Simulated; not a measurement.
# Simulated STM of Pt(111)-(2x1)-Ge surface alloy, part 2 of 2

Aim: Tersoff-Hamann images and vacuum spectra of Pt(111)-(2x1)-Ge surface alloy.

Plane-wave DFT, r2SCAN, built-in PAW (the session's first sound run).

So far, work function, upper face (eV): step 2 (relaxation) 5.03.

### 3. Band densities for the images (continued)

Band density in the ca plane at fractional y = 0.058, with atoms of Pt and Ge within 0.2 Å of it.

Values in units of 1e-1 Å⁻³, 8 rows by 16 columns, each cell a mean:
```
3.4 7.5 1.7 0.5 0.2 0.2 0.2 4.9 5.9 1.3 0.1 0.0 0.0 0.0 0.0 0.0
0.7 1.3 0.5 3.0 1.2 1.0 0.7 1.4 2.6 0.6 0.0 0.0 0.0 0.0 0.0 0.0
0.7 1.4 0.5 3.0 1.1 0.9 0.6 0.2 0.3 0.2 0.0 0.0 0.0 0.0 0.0 0.0
3.3 7.3 1.7 0.4 0.2 0.2 0.2 0.2 0.4 0.2 0.0 0.0 0.0 0.0 0.0 0.0
3.2 6.8 1.5 0.5 0.3 0.1 0.2 0.2 0.2 0.4 0.0 0.0 0.0 0.0 0.0 0.0
0.6 1.2 0.6 3.4 1.4 0.5 0.7 0.2 0.4 0.2 0.0 0.0 0.0 0.0 0.0 0.0
0.8 1.5 0.6 3.1 1.4 0.5 0.7 0.2 0.3 0.1 0.0 0.0 0.0 0.0 0.0 0.0
3.5 7.8 1.7 0.5 0.3 0.2 0.2 1.7 2.3 0.6 0.0 0.0 0.0 0.0 0.0 0.0
```
Columns run along c (16.0 Å, from fractional 0.30 to 0.97 of the cell), rows up along a (5.5 Å). Atoms in or near the plane, at fractional coordinates: Pt at (0.35, 0.00), Pt at (0.35, 0.50), Pt at (0.64, 0.92), Ge at (0.64, 0.44).

By hand: a state at energy E under a flat barrier decays with κ = 0.512 √(barrier in eV) Å⁻¹. For the window at +0.2 V the mean barrier is 5.05 − (+0.10) = 4.95 eV, so κ = 1.14 Å⁻¹ for states at the zone centre; the fit gives 1.29 Å⁻¹. It is larger, as for states with momentum along the surface, which decay faster.

Over the biases and setpoints the corrugation runs from 0.17 to 0.58 Å.

### 4. The same run with other settings

A run with a changed input: it repeats the earlier run that gave the images with kpoints.mp_grid.grid from [12, 24, 1] to [3, 6, 1]; its output block differs too.

Contents of input.yaml:

```yaml
crystal:
  lattice:
    - [5.5437171645, 0.0, 0.0]
    - [1.3859292911, 2.4004999479, 0.0]
    - [0.0, 0.0, 24.0896391657]
  atoms:
    - { symbol: Pt, position: [0.0, 0.0, 0.3528487887] }
    - { symbol: Pt, position: [0.5, 0.0, 0.3528487887] }
    - { symbol: Pt, position: [0.16666667, 0.33333333, 0.446798434] }
    - { symbol: Pt, position: [0.66666667, 0.33333333, 0.446798434] }
    - { symbol: Pt, position: [0.330228995, 0.6694128773, 0.5482455042] }
    - { symbol: Pt, position: [0.828128557, 0.6729381119, 0.5391892754] }
    - { symbol: Pt, position: [-0.0831036479, 0.0850811016, 0.636299774] }
    - { symbol: Ge, position: [0.4416759716, 0.0578540102, 0.6372706638] }
kpoints:
  mp_grid: { grid: [3, 6, 1] }
hamiltonian:
  xc: r2scan
scf:
  occupations: { method: fermi_dirac, width: 0.05 }
  convergence: { dr2_threshold: 1.0e-09 }
  n_extra_bands: 18
efield:
  axis: 3
  dipole_correction: true
  ramp_position: 0.97
  ramp_width: 0.06
output:
  band_densities: [{ e_range: [-0.7, 0] }, { e_range: [0, 0.7] }]
  write_potential: true
  write_density: true
  volumetric_format: npy
```

Started as:

```bash
$ dft run input.yaml --threads 4 --pin off --max-ram 6144MiB --backend cpu --events-out ev --progress --plain --runs-dir out
```

Elapsed: 35 s, on 4 threads of Arm Neoverse V2, shared host; peak memory 1.7 GiB.

```csv
quantity,this run,earlier run,difference
"work function, upper face (eV)",4.925,5.049,-0.12
"work function, lower face (eV)",5.542,5.743,-0.20
dipole along the normal (e·Å),0.04542,0.05107,-0.0056
decay constant at -0.7 V (Å⁻¹),1.363,1.298,0.065
"corrugation at -0.7 V, setpoint from 3 Å (Å)",0.3067,0.3524,-0.046
decay constant at +0.7 V (Å⁻¹),1.194,1.224,-0.031
"corrugation at +0.7 V, setpoint from 3 Å (Å)",0.3574,0.3793,-0.022
```

What moves beyond 0.01 in its unit (for the dipole 0.5 % and 5e-5 e·Å, for corrugations under 0.1 Å a tenth of their size): dipole along the normal (-0.00565 e·Å), work function, lower face (-0.201 eV), work function, upper face (-0.124 eV), decay constant at -0.7 V (+0.0649 Å⁻¹) and corrugation at -0.7 V, setpoint from 3 Å (-0.0457 Å), among others.

The change shows in the results, which are not taken further.

### 5. The same run with other settings

An input spoilt on purpose, to show how the run answers: it repeats the earlier run that gave the images with efield.ramp_width from 0.06 to 0.9, and scf.max_iter set to 75; its output block differs too.

input.yaml: that of step 4 with these lines changed.

```diff
@@ -15,3 +15,3 @@
 kpoints:
-  mp_grid: { grid: [3, 6, 1] }
+  mp_grid: { grid: [12, 24, 1] }
 hamiltonian:
@@ -22,2 +22,3 @@
   n_extra_bands: 18
+  max_iter: 75
 efield:
@@ -26,3 +27,3 @@
   ramp_position: 0.97
-  ramp_width: 0.06
+  ramp_width: 0.9
 output:
```

Run time: 0.69 s. Hardware: 4 threads; peak memory 2 GiB.

The input was rejected at the start.

The program's message: “Error: efield: ion 0 (Pt) at fractional coordinate 0.3528 along the field axis lies inside the sawtooth ramp with 2 of the planes that the density is read on at each end, [0.9589, 0.8811] — the ramp m …”

The fault put into the input: a ramp so wide that it reaches the atoms.

### 6. Summary of results

```json
{"work function": "5.05 eV", "filled states, sample bias -0.2 V, setpoint the mean density at 3 Å": "corrugation 0.50 Å, highest over Pt", "filled states, sample bias -0.2 V, setpoint the mean density at 4.5 Å": "corrugation 0.39 Å, highest over Pt", "filled states, sample bias -0.7 V, setpoint the mean density at 3 Å": "corrugation 0.35 Å, highest over Pt", "filled states, sample bias -0.7 V, setpoint the mean density at 4.5 Å": "corrugation 0.24 Å, highest over Pt", "filled states, sample bias -1.5 V, setpoint the mean density at 3 Å": "corrugation 0.38 Å, highest over Pt", "filled states, sample bias -1.5 V, setpoint the mean density at 4.5 Å": "corrugation 0.24 Å, highest over Pt", "empty states, sample bias +0.2 V, setpoint the mean density at 3 Å": "corrugation 0.58 Å, highest over Pt", "empty states, sample bias +0.2 V, setpoint the mean density at 4.5 Å": "corrugation 0.51 Å, highest over Pt", "empty states, sample bias +0.7 V, setpoint the mean density at 3 Å": "corrugation 0.38 Å, highest over Pt", "empty states, sample bias +0.7 V, setpoint the mean density at 4.5 Å": "corrugation 0.26 Å, highest over Pt", "empty states, sample bias +1.5 V, setpoint the mean density at 3 Å": "corrugation 0.28 Å, highest over Pt", "empty states, sample bias +1.5 V, setpoint the mean density at 4.5 Å": "corrugation 0.17 Å, highest over Pt"}
```

The bright spots lie over Pt in the filled states and over Pt in the empty states, with corrugations from 0.17 to 0.58 Å. Between 3 and 5 Å the density falls as exp(−2κz) with κ from 1.18 to 1.33 Å⁻¹, so the current drops by a factor of 11 to 14 per ångström. The Tersoff-Hamann model takes an s-wave tip and leaves out forces between tip and sample. The in-plane cell was held at the value typed in, not relaxed. Spin-orbit coupling is left out, which matters for the bands of elements this heavy.

[Logs are printed without paths, hosts, clocks, repeated set-up lines and the standing remarks that a program may print on its own settings, such as how far it seeks lower states.]

[Hosts, paths, dates, database ids (printed as entryN), source tags and the programs' standing remarks are cut or masked in the printed files.]
